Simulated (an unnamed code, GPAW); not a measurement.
**stilbene-4,4'-dithiol between two Pt chains: relaxation, then transmission at several levels**

How well does stilbene-4,4'-dithiol between two Pt chains conduct once its atoms have relaxed, and how much do cheaper levels lose?

Main program and level: GPAW 26.7.0 and the unnamed code; unnamed-code plane waves; relaxation of the junction with the lead ends held, in the first sound run; inputs show where later runs differ.

Report form: the programs' logs are mostly left out.

### Step 1. The starting structure

The cell holds 42 atoms: 16 Pt, 2 S, 10 H and 14 C. Its edges and angles: a = 13.391 Å, b = 10.821 Å, c = 50.867 Å, α = 90.0°, β = 90.0°, γ = 90.0°. Regions: left lead, 8 atoms (8 Pt); channel, 26 atoms (2 S, 10 H and 14 C); right lead, 8 atoms (8 Pt). Vacuum lies along a and b. The structure is stacked along c, and the current runs across the ab planes.

### Step 2. Relaxing the atoms

Transmission follows bond lengths closely, so the atoms between the held lead ends are relaxed first, from a slightly shaken start that lets symmetry break.

The input, input.yaml:

```yaml
crystal:
  lattice:
    - [13.390681609, 0.0, 0.0]
    - [0.0, 10.8212116459, 0.0]
    - [0.0, 0.0, 50.8674467416]
  atoms:
    - { symbol: Pt, position: [0.5, 0.5, 0.023590726] }
    - { symbol: Pt, position: [0.5, 0.5, 0.0707721781] }
    - { symbol: Pt, position: [0.5, 0.5, 0.1179536302] }
    - { symbol: Pt, position: [0.5, 0.5, 0.1651350822] }
    - { symbol: Pt, position: [0.5, 0.5, 0.2123165343] }
    - { symbol: Pt, position: [0.5, 0.5, 0.2594979863] }
    - { symbol: Pt, position: [0.5006826772, 0.4971168179, 0.3071220306] }
    - { symbol: Pt, position: [0.5021072073, 0.4945910811, 0.3530929065] }
[... 30 atom lines left out ...]
    - { symbol: Pt, position: [0.5, 0.5, 0.8348649178] }
    - { symbol: Pt, position: [0.5, 0.5, 0.8820463698] }
    - { symbol: Pt, position: [0.5, 0.5, 0.9292278219] }
    - { symbol: Pt, position: [0.5, 0.5, 0.976409274] }
kpoints:
  mp_grid: { grid: [1, 1, 2] }
hamiltonian:
  xc: pbe
scf:
  occupations: { method: fermi_dirac, width: 0.1 }
relax:
  f_tol: 0.03
  max_steps: 80
  constraints: [{ sites: [0, 1, 2, 3, 4, 5, 36, 37, 38, 39, 40, 41] }]
```

On the command line:

```
> dft run input.yaml --threads 4 --pin off --max-ram 8192MiB --backend cpu --events-out ev --progress --plain --runs-dir out
```

The job ended after 2.3 h (4 threads of Arm Neoverse N1, shared host; peak memory 7.1 GiB).

The steps of the relaxation (22 of 25):

| step | energy less that of the first step (eV) | largest force component (eV/Å) |
| --- | --- | --- |
| 1 | 0.0000 | 5.2381 |
| 2 | -1.1568 | 2.1510 |
| 3 | -1.4328 | 1.2461 |
| 4 | -1.6631 | 0.5238 |
| 6 | -1.9951 | 0.2590 |
| 7 | -2.1592 | 0.1886 |
| 8 | -2.2875 | 0.1886 |
| 9 | -2.3677 | 0.1027 |
| 10 | -2.4021 | 0.0818 |
| 11 | -2.4138 | 0.0664 |
| 12 | -2.4196 | 0.0704 |
| 14 | -2.4257 | 0.0560 |
| 15 | -2.4279 | 0.0604 |
| 16 | -2.4296 | 0.0548 |
| 17 | -2.4319 | 0.0392 |
| 18 | -2.4347 | 0.0898 |
| 19 | -2.4367 | 0.0954 |
| 20 | -2.4390 | 0.0620 |
| 22 | -2.4417 | 0.0432 |
| 23 | -2.4423 | 0.0502 |
| 24 | -2.4429 | 0.0344 |
| 25 | -2.4431 | 0.0230 |

The atoms that moved most (Å):

| atom | dx | dy | dz | length |
| --- | --- | --- | --- | --- |
| H21 | 0.098 | 1.820 | -0.113 | 1.826 |
| Pt7 | -1.300 | -0.478 | -0.485 | 1.468 |
| Pt36 | 1.267 | -0.514 | 0.432 | 1.434 |
| H27 | -0.013 | 1.325 | 0.051 | 1.326 |
| S9 | -0.681 | 1.137 | 0.023 | 1.325 |
| C23 | -0.114 | 1.217 | -0.059 | 1.224 |
| H33 | 0.037 | 1.206 | 0.022 | 1.207 |
| C28 | -0.055 | 1.163 | -0.014 | 1.165 |

This step gave:

| Property | Result |
| --- | --- |
| free energy | -205803.7314 eV |
| smearing term TS | 1.085 eV |
| symmetry operations | 1 |

The relaxation lowered the energy of the cell by 2.44 eV.

### Step 3. Plane waves, PBE

Plane waves give the reference curve, free of the bias of atom-centred orbitals.

This step: unnamed-code plane waves; Landauer transmission by layers, zero bias (unnamed code).

The input, input.yaml:

```yaml
crystal:
  lattice:
    - [13.390681609, 0.0, 0.0]
    - [0.0, 10.8212116459, 0.0]
    - [0.0, 0.0, 50.8674467416]
  atoms:
    - { symbol: Pt, position: [0.5, 0.5, 0.023590726] }
    - { symbol: Pt, position: [0.5, 0.5, 0.0707721781] }
    - { symbol: Pt, position: [0.5, 0.5, 0.1179536302] }
    - { symbol: Pt, position: [0.5, 0.5, 0.1651350822] }
    - { symbol: Pt, position: [0.5, 0.5, 0.2123165343] }
    - { symbol: Pt, position: [0.5, 0.5, 0.2594979863] }
    - { symbol: Pt, position: [0.403567785, 0.4529059785, 0.2975900901] }
    - { symbol: Pt, position: [0.4362716747, 0.4901584456, 0.3436001816] }
[... 30 atom lines left out ...]
    - { symbol: Pt, position: [0.5, 0.5, 0.8348649178] }
    - { symbol: Pt, position: [0.5, 0.5, 0.8820463698] }
    - { symbol: Pt, position: [0.5, 0.5, 0.9292278219] }
    - { symbol: Pt, position: [0.5, 0.5, 0.976409274] }
kpoints:
  mp_grid: { grid: [1, 1, 2] }
hamiltonian:
  xc: pbe
scf:
  occupations: { method: fermi_dirac, width: 0.1 }
output:
  transmission:
    leads: [[0, 1]]
    e_range: [-2, 2]
    de: 0.025
    kmesh: [1, 1]
    reduced_basis: true
  write_potential: true
  write_density: true
  volumetric_format: npy
```

It took 10 min on 4 threads; peak memory 7.2 GiB.

The run ended with an error after its SCF cycle had converged; no result of it is taken.

The program's message: “Error: transmission: the layers need 6.94 GiB and 6.87 GiB are left: raise the memory limit; a lower cutoff, a narrower range of energies or a smaller cross-section takes less, and so, most of all in …”

### Step 4. GPAW, dzp

The script solves lead and junction separately, takes H and S in the orbital basis, and joins semi-infinite leads through their self-energies; the dzp basis is the working standard.

This step: GPAW LCAO, PAW setups; Landauer transmission from Green's functions with principal layers (ASE), zero bias (GPAW 26.7.0).

The input, run.py:

```python
import json
import numpy as np
from ase import Atoms
from ase.transport.calculators import TransportCalculator
from gpaw import GPAW, FermiDirac
from gpaw.lcao.tools import get_lcao_hamiltonian
from scipy.linalg import eigh

# The junction with lead layers at both ends, along the third cell vector
device = Atoms(
    ['Pt', 'Pt', 'Pt', 'Pt', 'Pt', 'Pt', 'Pt', 'Pt', 'S', 'H', 'C', 'C', 'H', 'C', 'C', 'H', 'C', 'C', 'H', 'C', 'H', 'H', 'C', 'H', 'C', 'C', 'H', 'C', 'C', 'H', 'C', 'C', 'H', 'S', 'Pt', 'Pt', 'Pt', 'Pt', 'Pt', 'Pt', 'Pt', 'Pt'],
    positions=[
        [6.69534, 5.41061, 1.20000],
        [6.69534, 5.41061, 3.60000],
        [6.69534, 5.41061, 6.00000],
        [6.69534, 5.41061, 8.40000],
        [6.69534, 5.41061, 10.80000],
        [6.69534, 5.41061, 13.20000],
        [5.40405, 4.90099, 15.13765],
        [5.84198, 5.30411, 17.47806],
        [4.57280, 5.12787, 19.22566],
        [7.33398, 5.20639, 20.57612],
        [5.18857, 5.05237, 20.86672],
        [6.53345, 5.12780, 21.31201],
        [3.13093, 4.87320, 21.52939],
        [4.17120, 4.94106, 21.85072],
        [6.83381, 5.10861, 22.66459],
        [7.88108, 5.17526, 22.96383],
        [4.48232, 4.92961, 23.19634],
        [5.82091, 5.01605, 23.66230],
        [3.67491, 4.85184, 23.92706],
        [6.04764, 5.00973, 25.09040],
        [8.16137, 5.07686, 25.16289],
        [5.13054, 4.96366, 25.68577],
        [7.24436, 5.04924, 25.75942],
        [9.62471, 5.03788, 26.90747],
        [7.47515, 5.05590, 27.18677],
        [8.81981, 5.05350, 27.64486],
        [5.41309, 5.07138, 27.89785],
        [6.46445, 5.07049, 28.19020],
        [9.13766, 5.06896, 28.98834],
        [10.18198, 5.06605, 29.30405],
        [6.77126, 5.09427, 29.54189],
        [8.12074, 5.10096, 29.97906],
        [5.97148, 5.11103, 30.28258],
        [8.74396, 5.18798, 31.61699],
        [7.48508, 5.29555, 33.37697],
        [7.96320, 4.91077, 35.71275],
        [6.69534, 5.41061, 37.66745],
        [6.69534, 5.41061, 40.06745],
        [6.69534, 5.41061, 42.46745],
        [6.69534, 5.41061, 44.86745],
        [6.69534, 5.41061, 47.26745],
        [6.69534, 5.41061, 49.66745]],
    cell=[[13.39068, 0.0, 0.0], [0.0, 10.82121, 0.0], [0.0, 0.0, 50.86745]],
    pbc=True)

# One principal layer of the lead: the first 5 atoms of the device
lead = Atoms(
    ['Pt', 'Pt', 'Pt', 'Pt', 'Pt'],
    positions=[
        [6.69534, 5.41061, 1.20000],
        [6.69534, 5.41061, 3.60000],
        [6.69534, 5.41061, 6.00000],
        [6.69534, 5.41061, 8.40000],
        [6.69534, 5.41061, 10.80000]],
    cell=[[13.39068, 0.0, 0.0], [0.0, 10.82121, 0.0], [0.0, 0.0, 12.0]],
    pbc=True)

settings = dict(mode='lcao', basis='dzp', xc='PBE', h=0.2,
                occupations=FermiDirac(0.1), maxiter=250,
                mixer=dict(beta=0.1, nmaxold=8, weight=100.0),
                convergence=dict(density=0.0001))
energies = np.arange(-2, 2 + 1e-9, 0.025)
eta = 0.0001
n1, n2 = 1, 1
# k and -k transmit alike, so half of the mesh across the current serves
mesh = [(i, j) for i in range(n1) for j in range(n2) if (i, j) <= (-i % n1, -j % n2)]
weights = np.array([1 if (i, j) == (-i % n1, -j % n2) else 2 for i, j in mesh]) / (n1 * n2)

# [... helper functions left out ...]
fermi_lead = ground_state(lead, (1, 1, 10), 'lead.txt')
fermi_device = ground_state(device, (1, 1, 2), 'device.txt')
# [... loop over the mesh left out, but for ...]
        # Shift the lead onto the potential of the device's first layer
        shift = ((H[:, 0, 0] - H0[:, 0, 0]) / S0[0, 0]).real.mean()
# [...]
kT = 8.617333e-5 * 300
bias = [0.1, 0.2, 0.5, 1.0, 1.5, 2.0]
# [... integrals and printing left out ...]
```

On the command line:

```
> OMP_NUM_THREADS=1 OPENBLAS_NUM_THREADS=1 python run.py
```

Numbers from this step:

- conductance: 0.7981 G₀
- thermopower: 17.17 μV/K
- largest coupling past the next principal layer: 8.09e-6 eV
- largest misfit of the first principal layer: 0.09669 eV
- shift that aligns the lead: -0.005925 eV
- basis functions of the junction: 690
- basis functions of a principal layer: 135
- transmission at the Fermi level (one spin): 0.8611

One spin. Table of transmission, zone mean by energy, zero at the Fermi level:

energy (eV), transmission, zone mean and a bar:
```
   -2.000      0.698 #####################
   -1.800      0.675 #####################
   -1.600      0.716 ######################
   -1.400      0.324 ##########
   -1.200      0.981 ##############################
   -1.000      0.110 ###
   -0.800      0.208 ######
   -0.600      0.246 ########
   -0.400      0.688 #####################
   -0.300      0.950 #############################
   -0.200      0.441 #############
   -0.025      0.981 ##############################
    0.000      0.861 ##########################
    0.200      0.947 #############################
    0.400      0.018 #
    0.600      0.002 
    0.800      0.001 
    1.000      0.000 
    1.200      0.000 
    1.400      0.000 
    1.600      0.000 
    1.800      0.000 
    1.875      0.785 ########################
    2.000      0.000
```

Not self-consistent under bias; the bias window is split evenly. The current through one cell, from the zero-bias transmission by bias:

| bias (V) | current through one cell, from the zero-bias transmission (μA) |
| --- | --- |
| 0.100 | 6.03 |
| 0.200 | 11.3 |
| 0.500 | 25.7 |
| 1.000 | 41.2 |
| 1.500 | 46.1 |
| 2.000 | 49.3 |

The transmission of the three most open eigenchannels by energy, zero at the Fermi level:

| energy (eV) | channel 1 | channel 2 | channel 3 |
| --- | --- | --- | --- |
| -2.000 | 0.698 | 1.9e-6 | 5.3e-8 |
| -1.900 | 0.687 | 2.7e-6 | 9.3e-8 |
| -1.800 | 0.675 | 4.0e-6 | 2.2e-7 |
| -1.700 | 0.646 | 6.2e-6 | 1.2e-6 |
| -1.600 | 0.716 | 2.9e-5 | 2.6e-6 |
| -1.500 | 0.491 | 5.6e-6 | 2.9e-6 |
| -1.400 | 0.324 | 2.8e-6 | 2.5e-6 |
| -1.300 | 0.403 | 1.2e-6 | 6.8e-7 |
| -1.200 | 0.981 | 3.6e-6 | 1.9e-6 |
| -1.100 | 0.116 | 9.2e-6 | 5.4e-6 |
| -1.000 | 0.110 | 5.4e-6 | 2.4e-6 |
| -0.900 | 0.152 | 4.8e-6 | 1.3e-6 |
| -0.800 | 0.208 | 3.7e-6 | 9.0e-7 |
| -0.700 | 0.210 | 2.3e-6 | 8.1e-7 |
| -0.600 | 0.246 | 1.4e-6 | 7.6e-7 |
| -0.500 | 0.304 | 1.0e-6 | 7.3e-7 |
| -0.400 | 0.688 | 6.3e-7 | 5.3e-7 |
| -0.300 | 0.950 | 6.2e-7 | 4.1e-7 |
| -0.200 | 0.441 | 1.3e-6 | 1.0e-8 |
| -0.100 | 0.642 | 1.2e-6 | 3.1e-9 |
| 0.000 | 0.861 | 9.0e-7 | 1.5e-9 |
| 0.100 | 0.513 | 6.3e-7 | 6.8e-10 |
| 0.200 | 0.947 | 4.5e-7 | 2.5e-10 |
| 0.300 | 0.162 | 3.1e-7 | 4.5e-11 |
| 0.400 | 0.0178 | 2.2e-7 | 3.2e-11 |
| 0.500 | 0.00478 | 1.9e-7 | 1.6e-11 |
| 0.600 | 0.00195 | 1.5e-7 | 6.7e-12 |
| 0.700 | 0.00106 | 6.8e-8 | 1.2e-12 |
| 0.800 | 5.1e-4 | 0 | 0 |
| 0.900 | 2.2e-4 | 0 | 0 |
| 1.000 | 1.1e-4 | 0 | 0 |
| 1.100 | 6.3e-5 | 0 | 0 |
| 1.200 | 4.1e-5 | 0 | 0 |
| 1.300 | 3.1e-5 | 0 | 0 |
| 1.400 | 2.6e-5 | 0 | 0 |
| 1.500 | 2.5e-5 | 0 | 0 |
| 1.600 | 3.0e-5 | 0 | 0 |
| 1.700 | 4.8e-5 | 0 | 0 |
| 1.800 | 1.7e-4 | 0 | 0 |
| 1.900 | 0.00104 | 0 | 0 |
| 2.000 | 2.7e-5 | 0 | 0 |

Couplings past the next layer reach 8.1e-6 eV, small enough to drop; the matrix elements of the cell's first layer differ from the bulk lead's by up to 0.097 eV. That layer keeps its own values in the calculation, and only beyond it is the lead taken as perfect. The Fermi levels of lead and junction count from different zeros of potential, one for each periodic cell; with both set to zero, the small remaining shift is what aligns them. Without spin-orbit coupling, which is large for these atoms, channel counts and T are those of the scalar-relativistic bands. By hand: G = 0.7981 × 77.48 μS = 61.8 μS, a resistance of 16.2 kΩ; at 0.1 V a linear junction would pass 6.18 μA, and the integral over the bias window gives 6.03 μA. Mott's formula, S = -(π²/3)(k_B²T/e) d ln T/dE, has the prefactor 7.33 μV/K·eV at 300 K; T = 0.9812 at -0.025 eV and 0.7124 at 0.025 eV give a slope of -6.40 per eV and S = 46.9 μV/K, beside 17.2 μV/K from the thermal integral, which interpolates the same grid.

### Step 5. Single-zeta polarised basis

One radial function a shell plus polarisation makes the matrices smaller; the question is what that costs.

run.py: that of step 4 with these lines changed.

```diff
@@ -69,3 +69,3 @@
 
-settings = dict(mode='lcao', basis='dzp', xc='PBE', h=0.2,
+settings = dict(mode='lcao', basis='szp(dzp)', xc='PBE', h=0.2,
                 occupations=FermiDirac(0.1), maxiter=250,
```

This step gave:

```yaml
conductance: 0.7501 G₀
thermopower: 19.57 μV/K
largest_coupling_past_the_next_principal_layer: 8.13e-6 eV
largest_misfit_of_the_first_principal_layer: 0.1141 eV
shift_that_aligns_the_lead: -0.003675 eV
basis_functions_of_the_junction: 424
basis_functions_of_a_principal_layer: 75
transmission_at_the_fermi_level_one_spin: 0.7371
```

One spin. Transmission, zone mean against energy, zero at the Fermi level:

| energy (eV) | transmission, zone mean |
| --- | --- |
| -2.000 | 0.628 |
| -1.800 | 0.723 |
| -1.600 | 0.802 |
| -1.500 | 0.870 |
| -1.400 | 0.757 |
| -1.300 | 0.991 |
| -1.200 | 0.144 |
| -1.000 | 0.0343 |
| -0.800 | 0.101 |
| -0.600 | 0.183 |
| -0.400 | 0.684 |
| -0.300 | 0.957 |
| -0.200 | 0.406 |
| -0.050 | 0.992 |
| 0.000 | 0.737 |
| 0.175 | 0.961 |
| 0.200 | 0.639 |
| 0.400 | 0.00777 |
| 0.600 | 0.00122 |
| 0.800 | 4.5e-4 |
| 1.000 | 1.5e-4 |
| 1.200 | 8.1e-5 |
| 1.400 | 9.5e-5 |
| 1.600 | 0.00522 |
| 1.800 | 2.2e-5 |
| 2.000 | 2.0e-6 |

Not self-consistent under bias; the bias window is split evenly. The current through one cell, from the zero-bias transmission by bias:

| bias (V) | current through one cell, from the zero-bias transmission (μA) |
| --- | --- |
| 0.100 | 5.80 |
| 0.200 | 11.4 |
| 0.500 | 25.0 |
| 1.000 | 38.5 |
| 1.500 | 42.0 |
| 2.000 | 43.4 |

The transmission of the three most open eigenchannels by energy, zero at the Fermi level:

| energy (eV) | channel 1 | channel 2 | channel 3 |
| --- | --- | --- | --- |
| -2.000 | 0.628 | 7.0e-7 | 1.7e-8 |
| -1.900 | 0.672 | 9.1e-7 | 3.1e-8 |
| -1.800 | 0.723 | 1.3e-6 | 6.5e-8 |
| -1.700 | 0.769 | 2.1e-6 | 1.8e-7 |
| -1.600 | 0.802 | 3.7e-6 | 9.8e-7 |
| -1.500 | 0.870 | 7.7e-6 | 2.5e-6 |
| -1.400 | 0.757 | 2.1e-6 | 9.1e-7 |
| -1.300 | 0.991 | 7.5e-7 | 2.4e-7 |
| -1.200 | 0.144 | 9.3e-7 | 3.6e-7 |
| -1.100 | 0.0311 | 2.5e-6 | 8.7e-7 |
| -1.000 | 0.0343 | 1.6e-6 | 9.8e-7 |
| -0.900 | 0.0594 | 1.0e-6 | 5.8e-7 |
| -0.800 | 0.101 | 1.3e-6 | 4.4e-7 |
| -0.700 | 0.132 | 1.5e-6 | 4.0e-7 |
| -0.600 | 0.183 | 1.1e-6 | 3.8e-7 |
| -0.500 | 0.253 | 9.1e-7 | 3.7e-7 |
| -0.400 | 0.684 | 5.1e-7 | 3.2e-7 |
| -0.300 | 0.957 | 4.2e-7 | 3.1e-7 |
| -0.200 | 0.406 | 9.0e-7 | 3.2e-8 |
| -0.100 | 0.752 | 6.3e-7 | 3.3e-9 |
| 0.000 | 0.737 | 4.5e-7 | 1.5e-9 |
| 0.100 | 0.623 | 3.0e-7 | 6.5e-10 |
| 0.200 | 0.639 | 2.1e-7 | 2.3e-10 |
| 0.300 | 0.0459 | 1.3e-7 | 1.9e-11 |
| 0.400 | 0.00777 | 9.2e-8 | 1.2e-11 |
| 0.500 | 0.00258 | 7.5e-8 | 6.0e-12 |
| 0.600 | 0.00122 | 5.4e-8 | 2.2e-12 |
| 0.700 | 8.3e-4 | 0 | 0 |
| 0.800 | 4.5e-4 | 0 | 0 |
| 0.900 | 2.4e-4 | 0 | 0 |
| 1.000 | 1.5e-4 | 0 | 0 |
| 1.100 | 1.0e-4 | 0 | 0 |
| 1.200 | 8.1e-5 | 0 | 0 |
| 1.300 | 7.7e-5 | 0 | 0 |
| 1.400 | 9.5e-5 | 0 | 0 |
| 1.500 | 2.0e-4 | 0 | 0 |
| 1.600 | 0.00522 | 0 | 0 |
| 1.700 | 1.7e-4 | 0 | 0 |
| 1.800 | 2.2e-5 | 0 | 0 |

The conductance, 0.750 G₀, lies 6.0 % below that of the dzp run.

### Step 6. Minimal basis

The minimal basis is the cheapest rung: no second zeta and no polarisation.

run.py: that of step 5 with these lines changed.

```diff
@@ -69,3 +69,3 @@
 
-settings = dict(mode='lcao', basis='szp(dzp)', xc='PBE', h=0.2,
+settings = dict(mode='lcao', basis='sz(dzp)', xc='PBE', h=0.2,
                 occupations=FermiDirac(0.1), maxiter=250,
```

Numbers from this step:

```yaml
conductance: 0.7934 G₀
thermopower: 10.53 μV/K
largest_coupling_past_the_next_principal_layer: 8.11e-6 eV
largest_misfit_of_the_first_principal_layer: 0.06163 eV
shift_that_aligns_the_lead: -8.81e-4 eV
basis_functions_of_the_junction: 266
basis_functions_of_a_principal_layer: 60
transmission_at_the_fermi_level_one_spin: 0.7720
```

The conductance, 0.793 G₀, lies 0.6 % below that of the dzp run.

### Step 7. RPBE in the dzp basis: xc = "RPBE"

Back in the dzp basis, the functional changes from PBE to RPBE, to set the spread between functionals beside that between bases.

run.py: that of step 6 with these lines changed.

```diff
@@ -69,3 +69,3 @@
 
-settings = dict(mode='lcao', basis='sz(dzp)', xc='PBE', h=0.2,
+settings = dict(mode='lcao', basis='dzp', xc='RPBE', h=0.2,
                 occupations=FermiDirac(0.1), maxiter=250,
```

Numbers from this step:

```yaml
conductance: 0.8037 G₀
thermopower: 16.57 μV/K
largest_coupling_past_the_next_principal_layer: 8.00e-6 eV
largest_misfit_of_the_first_principal_layer: 0.09808 eV
shift_that_aligns_the_lead: -0.006689 eV
basis_functions_of_the_junction: 690
basis_functions_of_a_principal_layer: 135
transmission_at_the_fermi_level_one_spin: 0.8652
```

The conductance, 0.804 G₀, lies 0.7 % above that of the dzp run.

(Continued in part 2 of 2.)

[Logs are printed without paths, hosts, clocks, repeated set-up lines and the standing remarks that a program may print on its own settings, such as how far it seeks lower states.]

[Hosts, paths, dates, database ids (printed as entryN), source tags and the programs' standing remarks are cut or masked in the printed files.]
